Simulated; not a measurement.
## Phonons of GaBMo in the AlB2 type

Question: is the lattice of GaBMo in the AlB2 type stable, and if so, what are its coupling constant and resistivity?

Main program and level: unnamed code; DFT PBE, scalar-relativistic, plane waves, PAW; PAW set soft_1.

The structure was built from a prototype and need not be the compound's stable phase.

## Step 1: Starting point

The structure is hexagonal, space group P-6m2 (No. 187). Conventional cell: a = 3.594 Å, b = 3.594 Å, c = 3.774 Å, α = 90.00°, β = 90.00°, γ = 120.00°. Nearest to Mo lie 6 Ga at 2.80 Å and 6 B at 2.80 Å. B has 3 Ga at 2.08 Å and 6 Mo at 2.80 Å nearest. Nearest to Ga lie 3 B at 2.08 Å and 6 Mo at 2.80 Å. Farther neighbours are not listed.

## Step 2: Rough relaxation

The start is far from rest, so a relaxation with loose thresholds does the first part.

File input.yaml:

```yaml
crystal:
  lattice:
    - [3.5944, 0.0, 0.0]
    - [-1.7972, 3.11284, 0.0]
    - [0.0, 0.0, 3.77412]
  atoms:
    - { symbol: Mo, position: [0.0, 0.0, 0.0] }
    - { symbol: B, position: [0.33333333, 0.66666667, 0.5] }
    - { symbol: Ga, position: [0.66666667, 0.33333333, 0.5] }
kpoints:
  mp_grid: { grid: [6, 6, 6] }
hamiltonian:
  xc: pbe
  pseudopotentials: { kind: paw, paw: { folder: soft_1 } }
scf:
  occupations: { method: gaussian, width: 0.1 }
output:
  forces: true
  stress: true
  eigenvalues: true
relax:
  adjacent_minimum: "off"
  f_tol: 0.05
  max_steps: 80
  cell: { stress_tol: 0.5 }
```

On the command line:

```console
$ dft run input.yaml --threads 4 --pin off --max-ram 12288MiB --backend cpu --events-out ev --progress --plain --runs-dir out
```

Numbers of over 12 decimals in the logs are rounded to 6 here.

Output:

```text
The last accepted step is kept in <dir> (removed where the run ends without a failure and the disk answers)
Engine: dft, aarch64-unknown-linux-gnu
Pseudopotentials: kind: paw
Pseudopotential: Mo, paw, valence charge 14, recommended cutoff 420 eV (normal), soft_1/Mo.paw
Pseudopotential: B, paw, valence charge 3, recommended cutoff 420 eV (normal), soft_1/B.paw
Pseudopotential: Ga, paw, valence charge 13, recommended cutoff 420 eV (normal), soft_1/Ga.paw
Functional definition: PBE
  parameter kappa = 0.804
  parameter beta = 0.066725
  exchange = pbe_x(kappa = kappa, mu = beta*pi^2/3)
  correlation = pbe_c(beta = beta)
Crystal: 3 atoms, lattice volume = 42.228 Å³
Basis set: ecut = 420 eV, 805 PW (Γ), exchange–correlation on 50×50×54 points (8 copies of the dense FFT grid, shifted against one another)
Bands: 19, of which v1, the nominal top of the filled ones, is band 15 counted from 1 (14 counted from 0)
Symmetry: 12 space group operations
Space group: P-6m2 (ITA 187), of the structure as read, at distance tolerance 3.5e-5 Å
k-points: 28 of 216 (time reversal used)
Non-local potential: Mo, projectors of the file, l = 0: 3, l = 1: 2, l = 2: 2, l = 3: 1
Non-local potential: B, projectors of the file, l = 0: 2, l = 1: 2, l = 2: 1
Non-local potential: Ga, projectors of the file, l = 0: 2, l = 1: 2, l = 2: 3, l = 3: 1
PAW form: soft (Blöchl's): semilocal exchange-correlation on the pseudo side does not see the compensation charge
PAW one-centre angular grid: Mo, 590 points (default); XC on 64 Gauss nodes
PAW one-centre angular grid: B, 110 points (default); XC on 64 Gauss nodes
PAW one-centre angular grid: Ga, 590 points (default); XC on 64 Gauss nodes
Initial density: superposition of atomic densities (chi_scale 0.1, normalization cell, long waves kept (reshape's long-wave potential 0.00 eV rms))
Initial wavefunctions: pseudopotential atomic-orbital guess
Functional: x = pbe(κ = 0.804, μ = 0.219515), c = pbe(β = 0.066725)
SCF iter   1: F=—  HF=-8896.524649 eV  |F-HF|=—  |Δ(HF+E_count)|=         —  Δρ=1.43e-1  dr2=1.87e1  ethr=3.10e-3  ⟨swp⟩=4.8  Hψ=2209  notcnv=0
preconditioner: auto → none  [metal: Δε(μ)=0.023 eV  Ē_g=12.363 eV  σ=0.100 eV  W_gap=0.13  n_scr=8 (ndim 8)  ℏωp=26.8 eV  f_vac=0.000  D(μ)=3.14/eV (n_scr^D=28)  sad-step TF]
SCF iter   2: F=—  HF=-8894.837790 eV  |F-HF|=—  |Δ(HF+E_count)|=    1.69e0  Δρ=1.03e-1  dr2=9.99e0  ethr=3.10e-3  ⟨swp⟩=2.0  Hψ=881  notcnv=0  defer=3
SCF iter   3: F=—  HF=-8893.028442 eV  |F-HF|=—  |Δ(HF+E_count)|=    1.81e0  Δρ=1.36e-2  dr2=9.56e-2  ethr=3.10e-3  ⟨swp⟩=3.1  Hψ=1151  notcnv=0  defer=3
SCF iter   4: F=—  HF=-8893.028127 eV  |F-HF|=—  |Δ(HF+E_count)|=   3.14e-4  Δρ=8.40e-3  dr2=2.67e-2  ethr=3.19e-4  ⟨swp⟩=3.0  Hψ=1189  notcnv=0
SCF iter   5: F=—  HF=-8893.021581 eV  |F-HF|=—  |Δ(HF+E_count)|=   6.55e-3  Δρ=1.38e-3  dr2=6.04e-4  ethr=8.90e-5  ⟨swp⟩=2.6  Hψ=898  notcnv=0
SCF iter   6: F=—  HF=-8893.021689 eV  |F-HF|=—  |Δ(HF+E_count)|=   1.08e-4  Δρ=2.68e-4  dr2=2.50e-5  ethr=2.01e-6  ⟨swp⟩=2.8  Hψ=1001  notcnv=0
SCF iter   7: F=—  HF=-8893.021696 eV  |F-HF|=—  |Δ(HF+E_count)|=   6.66e-6  Δρ=8.34e-5  dr2=1.55e-6  ethr=8.34e-8  ⟨swp⟩=2.0  Hψ=906  notcnv=0
SCF iter   8: F=—  HF=-8893.021695 eV  |F-HF|=—  |Δ(HF+E_count)|=   4.63e-7  Δρ=2.69e-5  dr2=2.84e-7  ethr=5.18e-9  ⟨swp⟩=2.0  Hψ=839  notcnv=0
SCF iter   9: F=-8893.021695 eV  HF=-8893.021695 eV  |F-HF|=5.69e-9  |Δ(HF+E_count)|=   3.11e-8  Δρ=6.53e-6  dr2=6.62e-9  ethr=3.33e-10  ⟨swp⟩=4.9  Hψ=2011  notcnv=0
SCF 1 converged in 9 iterations: F = -8893.021695 eV  dr2 = 6.62e-9
  greatest PAW one-centre occupation: 0.999 electrons in one spin orbital (limit 2), on the Mo atom at site 0 (counted from 0), in its partial waves of l = 0
relax step   1: F+E_penalty+E_count = -8893.02169508 eV  Δ(F+E_penalty+E_count) = +0.000e0 eV  max|allowed force component| = 9.888e-17 eV/Å  Δτ_max = 0.0000 Å  P = -16.695 GPa  Ω = 42.228 Å³  (9 SCF iters, dr2 threshold 1.00e-7 eV, accepted)
Crystal: 3 atoms, lattice volume = 39.092 Å³
Basis set: ecut = 420 eV, 761 PW (Γ), exchange–correlation on 50×50×54 points (8 copies of the dense FFT grid, shifted against one another)
Initial density: handed on by an earlier stage of this run
Initial wavefunctions: those handed on with the density
iter 1 solved again at ethr=2.28e-4 eV; its pass at ethr=3.10e-3 eV (dr2=6.84e-2 eV) is discarded
SCF iter   1: F=—  HF=-8893.363998 eV  |F-HF|=—  |Δ(HF+E_count)|=         —  Δρ=9.59e-3  dr2=6.79e-2  ethr=2.28e-4  ⟨swp⟩=1.1  Hψ=3111  notcnv=0
preconditioner: auto → none  [metal: Δε(μ)=0.040 eV  Ē_g=11.538 eV  σ=0.100 eV  W_gap=0.22  n_scr=8 (ndim 8)  ℏωp=27.9 eV  f_vac=0.000  D(μ)=2.30/eV (n_scr^D=20)]
SCF iter   2: F=—  HF=-8893.353420 eV  |F-HF|=—  |Δ(HF+E_count)|=   1.06e-2  Δρ=3.49e-3  dr2=8.25e-3  ethr=2.26e-4  ⟨swp⟩=1.3  Hψ=542  notcnv=0
SCF iter   3: F=—  HF=-8893.352306 eV  |F-HF|=—  |Δ(HF+E_count)|=   1.11e-3  Δρ=6.39e-4  dr2=9.68e-5  ethr=2.75e-5  ⟨swp⟩=2.2  Hψ=666  notcnv=0
SCF iter   4: F=—  HF=-8893.352308 eV  |F-HF|=—  |Δ(HF+E_count)|=   2.85e-6  Δρ=3.53e-4  dr2=3.32e-5  ethr=3.23e-7  ⟨swp⟩=2.5  Hψ=1022  notcnv=0
SCF iter   5: F=—  HF=-8893.352294 eV  |F-HF|=—  |Δ(HF+E_count)|=   1.48e-5  Δρ=6.28e-5  dr2=4.94e-7  ethr=1.11e-7  ⟨swp⟩=2.0  Hψ=830  notcnv=0
SCF iter   6: F=-8893.352294 eV  HF=-8893.352294 eV  |F-HF|=4.94e-8  |Δ(HF+E_count)|=   4.74e-7  Δρ=2.06e-5  dr2=4.96e-8  ethr=1.00e-9  ⟨swp⟩=6.2  Hψ=2493  notcnv=0
SCF 2 converged in 6 iterations: F = -8893.352294 eV  dr2 = 4.96e-8
relax step   2: F+E_penalty+E_count = -8893.35229422 eV  Δ(F+E_penalty+E_count) = -3.306e-1 eV  max|allowed force component| = 2.974e-16 eV/Å  Δτ_max = 0.0000 Å  P = -7.791 GPa  Ω = 39.092 Å³  energy of the carried Pulay correction = +1.400e-3 eV  (6 SCF iters, dr2 threshold 3.00e-7 eV, accepted)
Crystal: 3 atoms, lattice volume = 37.041 Å³
Basis set: ecut = 420 eV, 713 PW (Γ), exchange–correlation on 50×50×54 points (8 copies of the dense FFT grid, shifted against one another)
iter 1 solved again at ethr=4.92e-5 eV; its pass at ethr=3.10e-3 eV (dr2=1.47e-2 eV) is discarded
SCF iter   1: F=—  HF=-8893.509096 eV  |F-HF|=—  |Δ(HF+E_count)|=         —  Δρ=5.69e-3  dr2=1.48e-2  ethr=4.92e-5  ⟨swp⟩=1.4  Hψ=3884  notcnv=0
preconditioner: auto → none  [insulator: Δε(μ)=0.100 eV  Ē_g=11.862 eV  σ=0.100 eV  W_gap=0.52  n_scr=8 (ndim 8)  ℏωp=28.6 eV  f_vac=0.000  D(μ)=2.24/eV (n_scr^D=20)  ε∞_Penn≈6.8]
SCF iter   2: F=—  HF=-8893.506922 eV  |F-HF|=—  |Δ(HF+E_count)|=   2.17e-3  Δρ=2.56e-3  dr2=1.92e-3  ethr=4.92e-5  ⟨swp⟩=1.6  Hψ=583  notcnv=0
SCF iter   3: F=—  HF=-8893.506891 eV  |F-HF|=—  |Δ(HF+E_count)|=   3.02e-5  Δρ=6.17e-4  dr2=6.80e-5  ethr=6.40e-6  ⟨swp⟩=2.2  Hψ=882  notcnv=0
SCF iter   4: F=—  HF=-8893.506868 eV  |F-HF|=—  |Δ(HF+E_count)|=   2.38e-5  Δρ=2.46e-4  dr2=1.13e-5  ethr=2.27e-7  ⟨swp⟩=3.0  Hψ=1001  notcnv=0
SCF iter   5: F=—  HF=-8893.506865 eV  |F-HF|=—  |Δ(HF+E_count)|=   2.28e-6  Δρ=7.70e-5  dr2=1.05e-6  ethr=3.78e-8  ⟨swp⟩=2.3  Hψ=933  notcnv=0
SCF iter   6: F=-8893.506865 eV  HF=-8893.506866 eV  |F-HF|=2.47e-8  |Δ(HF+E_count)|=   2.17e-7  Δρ=1.54e-5  dr2=5.93e-8  ethr=1.00e-9  ⟨swp⟩=6.9  Hψ=2830  notcnv=0
SCF 3 converged in 6 iterations: F = -8893.506865 eV  dr2 = 5.93e-8
relax step   3: F+E_penalty+E_count = -8893.50686549 eV  Δ(F+E_penalty+E_count) = -1.546e-1 eV  max|allowed force component| = 1.039e-16 eV/Å  Δτ_max = 0.0000 Å  P = +0.155 GPa  Ω = 37.041 Å³  energy of the carried Pulay correction = +2.394e-3 eV  (6 SCF iters, dr2 threshold 3.00e-7 eV, accepted)
[...]
relax step   4: F+E_penalty+E_count = -8893.55803017 eV  Δ(F+E_penalty+E_count) = -5.116e-2 eV  max|allowed force component| = 1.272e-16 eV/Å  Δτ_max = 0.0000 Å  P = +2.918 GPa  Ω = 36.289 Å³  energy of the carried Pulay correction = +2.792e-3 eV  (6 SCF iters, dr2 threshold 3.00e-7 eV, accepted)
[...]
relax step   5: F+E_penalty+E_count = -8893.57511288 eV  Δ(F+E_penalty+E_count) = -1.708e-2 eV  max|allowed force component| = 3.392e-16 eV/Å  Δτ_max = 0.0000 Å  P = +1.398 GPa  Ω = 36.279 Å³  energy of the carried Pulay correction = +2.843e-3 eV  (7 SCF iters, dr2 threshold 3.00e-7 eV, accepted)
[...]
relax step   6: F+E_penalty+E_count = -8893.58506369 eV  Δ(F+E_penalty+E_count) = -9.951e-3 eV  max|allowed force component| = 1.750e-16 eV/Å  Δτ_max = 0.0000 Å  P = -0.296 GPa  Ω = 36.688 Å³  energy of the carried Pulay correction = +2.624e-3 eV  (6 SCF iters, dr2 threshold 3.00e-7 eV, accepted)
[...]
relax step   7: F+E_penalty+E_count = -8893.58591584 eV  Δ(F+E_penalty+E_count) = -8.522e-4 eV  max|allowed force component| = 1.905e-16 eV/Å  Δτ_max = 0.0000 Å  P = +0.119 GPa  Ω = 36.571 Å³  energy of the carried Pulay correction = +2.688e-3 eV  (6 SCF iters, dr2 threshold 3.00e-7 eV, accepted)
[...]
relax step   8: F+E_penalty+E_count = -8893.58612185 eV  Δ(F+E_penalty+E_count) = -2.060e-4 eV  max|allowed force component| = 7.404e-17 eV/Å  Δτ_max = 0.0000 Å  P = -0.006 GPa  Ω = 36.607 Å³  energy of the carried Pulay correction = +2.668e-3 eV  (6 SCF iters, dr2 threshold 3.00e-7 eV, accepted)
Basis set: ecut = 420 eV, 683 PW (Γ), exchange–correlation on 50×50×48 points (8 copies of the dense FFT grid, shifted against one another)
Initial wavefunctions: pseudopotential atomic-orbital guess (no wavefunctions were taken with the density)
iter 1 solved again at ethr=2.13e-8 eV; its pass at ethr=3.10e-3 eV (dr2=6.39e-6 eV) is discarded
SCF iter   1: F=—  HF=-8893.584637 eV  |F-HF|=—  |Δ(HF+E_count)|=         —  Δρ=3.30e-4  dr2=4.99e-6  ethr=2.13e-8  ⟨swp⟩=2.8  Hψ=3865  notcnv=0
preconditioner: auto → none  [metal: Δε(μ)=0.043 eV  Ē_g=11.952 eV  σ=0.100 eV  W_gap=0.24  n_scr=8 (ndim 8)  ℏωp=28.8 eV  f_vac=0.000  D(μ)=2.88/eV (n_scr^D=26)]
SCF iter   2: F=—  HF=-8893.584667 eV  |F-HF|=—  |Δ(HF+E_count)|=   3.01e-5  Δρ=1.90e-4  dr2=2.69e-6  ethr=1.66e-8  ⟨swp⟩=2.0  Hψ=672  notcnv=0
SCF iter   3: F=—  HF=-8893.584677 eV  |F-HF|=—  |Δ(HF+E_count)|=   9.78e-6  Δρ=4.49e-5  dr2=4.92e-7  ethr=8.98e-9  ⟨swp⟩=2.0  Hψ=818  notcnv=0
SCF iter   4: F=—  HF=-8893.584676 eV  |F-HF|=—  |Δ(HF+E_count)|=   2.65e-7  Δρ=6.97e-6  dr2=4.95e-9  ethr=1.64e-9  ⟨swp⟩=2.0  Hψ=840  notcnv=0
iter 5 did not close the SCF: its close was put off for the readings that it lacked (scf_convergence_deferred on its scf_iter line)
SCF iter   5: F=-8893.584676 eV  HF=-8893.584676 eV  |F-HF|=3.31e-10  |Δ(HF+E_count)|=   1.06e-8  Δρ=1.55e-6  dr2=2.79e-10  ethr=1.65e-11  ⟨swp⟩=2.3  Hψ=944  notcnv=0
SCF iter   6: F=-8893.584676 eV  HF=-8893.584676 eV  |F-HF|=0.00e0  |Δ(HF+E_count)|=  3.64e-10  Δρ=1.53e-7  dr2=6.27e-12  ethr=1.00e-12  ⟨swp⟩=2.0  Hψ=1609  notcnv=0
SCF 9 converged in 6 iterations: F = -8893.584676 eV  dr2 = 6.27e-12
relax step   9: F+E_penalty+E_count = -8893.58467639 eV  Δ(F+E_penalty+E_count) = +1.445e-3 eV  max|allowed force component| = 7.423e-17 eV/Å  Δτ_max = 0.0000 Å  P = -0.031 GPa  Ω = 36.607 Å³  stress off target by 7.55e-2 GPa  SCF on the basis re-selected at this cell (its energy is not comparable with the rows above)  (6 SCF iters)
basis re-selected at this cell: Δ(F+E_penalty+E_count) = +1.445e-3 eV, ΔP = -0.026 GPa vs the last step (what re-selecting the basis moved, of the pressure what is left beyond the Pulay correction that the steps carried, after the strain that the cell walked since its last selection, with what the two solves' SCF thresholds leave and, on support functions, any second-order correction that the steps lacked; it is no measure of the basis error at this ecutwfc). The dense FFT grid was sized anew with the basis: this SCF ran on 25×25×24 points, the steps before it on 25×25×27, so part of this shift can come from that change (see relax.cell in the input reference). [rest of the remark cut]
SCF converged after 6 iterations
Free energy (F): -8893.584676 eV
Harris-Foulkes:  -8893.584676 eV  (|F-HF|=0.00e0)
Internal energy: -8893.570285 eV  (E = F + TS)
E sigma→0 (E₀):  -8893.577481 eV
Entropy (-TS):   -0.014391 eV (-4.797 meV/atom)
Fermi energy:    17.054170 eV
--- Per-component energies (eV) ---
  E_band       = -42.943379
  E_kinetic    = 582.755681
  E_local      = -2039.752596  (includes V_loc(G=0)·N_el)
  E_nonlocal   = 66.995197
  E_hartree    = 1116.675953
  E_xc         = -272.192037
  E_vxc        = -314.303293  (∫ρ·V_xc dr)
  E_paw        = -5283.145155  (= ΣΔE_a)
  E_vpaw       = -571.990088  (= ΣTr[D̂ρ^β])
  E_aug_tail   = -0.000152  (compensation charges beyond the density's cutoff)
  E_ewald      = -3064.907177
  E_smearing   = -0.014391  (= −TS)
  E_closure    = -0.000000  (closes the sum)
  Σ components = -8893.584676   (vs F -8893.584676, Δ=0.00e0)
--- Forces (eV/Å), atoms counted from 1 ---
  atom   1  Mo     0.00000000     0.00000000     0.00000000
  atom   2  B     -0.00000000     0.00000000    -0.00000000
  atom   3  Ga    -0.00000000    -0.00000000    -0.00000000
  max |Σ_I F_I| component: 1.10e-16 eV/Å
--- Stress (GPa, compression-positive) ---
       -0.009194      -0.000000      -0.000000
        0.000000      -0.009194      -0.000000
       -0.000000      -0.000000      -0.075503
  P = ⅓ Tr σ = -0.0313 GPa (-0.313 kbar)
--- Band table (eV; the first three rows and the last of 28) ---
  k-point 0: bands = [... 11 lower, 12.7435, 13.5342, 16.5963, 16.8752, 16.8752, 18.1459, 19.2525, 19.2525]
  k-point 1: bands = [... 11 lower, 13.1024, 13.1024, 15.8200, 15.8200, 16.3114, 18.4664, 19.3389, 19.3389]
  k-point 2: bands = [... 11 lower, 14.0955, 14.0955, 14.6895, 14.6895, 17.4326, 17.7975, 17.7975, 19.2726]
  k-point 27: bands = [... 11 lower, 12.2412, 12.8521, 13.0289, 17.5666, 18.5241, 18.9881, 19.5238, 19.6495]
--- Relaxed structure (8 steps of the walk, 8 accepted, 1 SCFs on fresh bases) ---
  F+E_penalty+E_count = -8893.58467639 eV   max|allowed force component| = 7.423e-17 eV/Å   (the final SCF, on the basis selected at the relaxed cell)
  cell:  # Å, volume = 36.6068 Å³
    - [3.641309, 0, 9.461257134736025e-18]
    - [-1.820655, 3.153466, -4.7306285673680126e-18]
    - [9.934322722293962e-18, 0, 3.187982]
  atoms:
    - { symbol: Mo, position: [0, 0, 0] }
    - { symbol: B, position: [0.333333, 0.666667, 0.500000] }
    - { symbol: Ga, position: [0.666667, 0.333333, 0.500000] }
```

Run time: 8.6 s. Hardware: 4 threads of Arm Neoverse V1, shared host; peak memory 0.36 GiB.

The steps of the relaxation:

| step | energy less that of the first step (eV) | largest force component (eV/Å) | pressure (GPa) | volume (Å³) |
| --- | --- | --- | --- | --- |
| 1 | 0.0000 | 0.0000 | -16.70 | 42.23 |
| 2 | -0.3306 | 0.0000 | -7.79 | 39.09 |
| 3 | -0.4852 | 0.0000 | 0.16 | 37.04 |
| 4 | -0.5363 | 0.0000 | 2.92 | 36.29 |
| 5 | -0.5534 | 0.0000 | 1.40 | 36.28 |
| 6 | -0.5634 | 0.0000 | -0.30 | 36.69 |
| 7 | -0.5642 | 0.0000 | 0.12 | 36.57 |
| 8 | -0.5644 | 0.0000 | -0.01 | 36.61 |
| 9* | -0.5630 | 0.0000 | -0.03 | 36.61 |

Relaxation steps marked * repeat the geometry before them on a plane-wave basis chosen anew for their cell, so energy and pressure can jump there.

The run keeps the 12 symmetry operations that it works with, so distortions that break them were not tested.

| cell as run | before | after | change |
| --- | --- | --- | --- |
| a (Å) | 3.594 | 3.641 | +1.3 % |
| b (Å) | 3.594 | 3.641 | +1.3 % |
| c (Å) | 3.774 | 3.188 | -15.5 % |
| volume (Å³/atom) | 14.08 | 12.20 | -13.3 % |

The relaxed structure:

```cif
data_structure
_symmetry_space_group_name_H-M 'P 1'
_symmetry_Int_Tables_number 1
_cell_length_a 3.6413
_cell_length_b 3.6413
_cell_length_c 3.1880
_cell_angle_alpha 90.000
_cell_angle_beta 90.000
_cell_angle_gamma 120.000
_cell_volume 36.61
loop_
_atom_site_label
_atom_site_type_symbol
_atom_site_fract_x
_atom_site_fract_y
_atom_site_fract_z
_atom_site_occupancy
Mo1 Mo 0.00000 0.00000 0.00000 1
B2 B 0.33333 0.66667 0.50000 1
Ga3 Ga 0.66667 0.33333 0.50000 1
```

Numbers from this step:

- pressure: -0.03130 GPa
- volume per atom: 12.20 Å³/atom
- metallic on mesh: yes
- gap on the k-mesh: 0 eV

The largest force is now zero by symmetry and the largest stress component 0.076 GPa.

## Step 3: Relaxation

The structure is brought to rest under this functional.

input.yaml, the sections that differ from step 2:

```yaml
crystal:
  lattice:
    - [3.6413091165, 0.0, 0.0]
    - [-1.8206545582, 3.1534661979, 0.0]
    - [0.0, 0.0, 3.1879818314]
  atoms:
    - { symbol: Mo, position: [0.0, 0.0, 0.0] }
    - { symbol: B, position: [0.3333333333, 0.6666666667, 0.5] }
    - { symbol: Ga, position: [0.6666666667, 0.3333333333, 0.5] }
kpoints:
  mp_grid: { grid: [9, 9, 10] }
relax:
  adjacent_minimum: "off"
  f_tol: 0.005
  max_steps: 80
  cell: { stress_tol: 0.05 }
# hamiltonian, scf, output: as in step 2
```

Output:

```text
[the first part of the log is left out]
  E_vxc        = -314.319431  (∫ρ·V_xc dr)
  E_paw        = -5283.181098  (= ΣΔE_a)
  E_vpaw       = -572.061540  (= ΣTr[D̂ρ^β])
  E_aug_tail   = -0.000157  (compensation charges beyond the density's cutoff)
  E_ewald      = -3065.900425
  E_smearing   = -0.011504  (= −TS)
  E_closure    = 0.000000  (closes the sum)
  Σ components = -8893.576756   (vs F -8893.576756, Δ=0.00e0)
[...]
--- Stress (GPa, compression-positive) ---
       -0.004137       0.000000       0.000000
       -0.000000      -0.004137       0.000000
        0.000000       0.000000       0.002329
  P = ⅓ Tr σ = -0.0020 GPa (-0.020 kbar)
--- Band table (eV; the first three rows and the last of 72) ---
[...]
--- Relaxed structure (3 steps of the walk, 3 accepted, 1 SCFs on fresh bases) ---
[...]
cell:  # Å, volume = 36.5713 Å³
    - [3.640062, -2.885755518118475e-11, 0.0]
    - [-1.820031, 3.152386, 0.0]
    - [0.0, 0.0, 3.187073]
  atoms:
    - { symbol: Mo, position: [0, 0, 0.0] }
    - { symbol: B, position: [0.333333, 0.666667, 0.5] }
    - { symbol: Ga, position: [0.666667, 0.333333, 0.5] }
```

Run time: 7.2 s. Hardware: 4 threads; peak memory 0.41 GiB; 26 s of CPU time.

Little changed from the start: no atom moved by 0.005 Å and no cell edge by 0.1 %.

Numbers from this step:

* pressure: -0.001982 GPa
* volume per atom: 12.19 Å³/atom

The largest force is now zero by symmetry and the largest stress component 0.0041 GPa.

## Step 4: Relaxing tightly for phonons

No force is left; the cell is relaxed once more with another smearing and tight thresholds.

input.yaml, the sections that differ from step 3:

```yaml
crystal:
  lattice:
    - [3.640061521, 0.0, 0.0]
    - [-1.8200307605, 3.1523857485, 0.0]
    - [0.0, 0.0, 3.1870731959]
  atoms:
    - { symbol: Mo, position: [0.0, 0.0, 0.0] }
    - { symbol: B, position: [0.3333333333, 0.6666666667, 0.5] }
    - { symbol: Ga, position: [0.6666666667, 0.3333333333, 0.5] }
kpoints:
  mp_grid: { grid: [9, 9, 8] }
scf:
  occupations: { method: methfessel_paxton, width: 0.2 }
relax:
  adjacent_minimum: "off"
  f_tol: 0.001
  max_steps: 60
  cell: { stress_tol: 0.01 }
# hamiltonian, output: as in step 3
```

Output:

```text
[the first part of the log is left out]
  E_vxc        = -314.328419  (∫ρ·V_xc dr)
  E_paw        = -5283.175475  (= ΣΔE_a)
  E_vpaw       = -572.046963  (= ΣTr[D̂ρ^β])
  E_aug_tail   = -0.000157  (compensation charges beyond the density's cutoff)
  E_ewald      = -3066.062838
  E_smearing   = 0.001452  (= −TS)
  E_closure    = -0.000000  (closes the sum)
  Σ components = -8893.574613   (vs F -8893.574613, Δ=0.00e0)
[...]
--- Stress (GPa, compression-positive) ---
       -0.006500       0.000000       0.000000
        0.000000      -0.006500       0.000000
        0.000000       0.000000       0.008439
  P = ⅓ Tr σ = -0.0015 GPa (-0.015 kbar)
--- Band table (eV; the first three rows and the last of 60) ---
[...]
--- Relaxed structure (2 steps of the walk, 2 accepted, 1 SCFs on fresh bases) ---
[...]
cell:  # Å, volume = 36.5655 Å³
    - [3.639795, 0, 0.0]
    - [-1.819897, 3.152155, 0.0]
    - [0.0, 0.0, 3.187040]
  atoms:
    - { symbol: Mo, position: [0, 0, 0.0] }
    - { symbol: B, position: [0.333333, 0.666667, 0.5] }
    - { symbol: Ga, position: [0.666667, 0.333333, 0.5] }
```

It took 4.5 s on 4 threads; peak memory 0.4 GiB; 16 s of CPU time.

Little changed from the start: no atom moved by 0.005 Å and no cell edge by 0.1 %.

This step gave:

| Quantity | Value |
| --- | --- |
| pressure | -0.001520 GPa |

The largest force is now zero by symmetry and the largest stress component 0.0084 GPa, small enough for phonons.

(Continued in part 2 of 3.)

[Logs are printed without paths, hosts, clocks, repeated set-up lines and the standing remarks that a program may print on its own settings, such as how far it seeks lower states.]

[Hosts, paths, dates, database ids (printed as entryN), source tags and the programs' standing remarks are cut or masked in the printed files.]
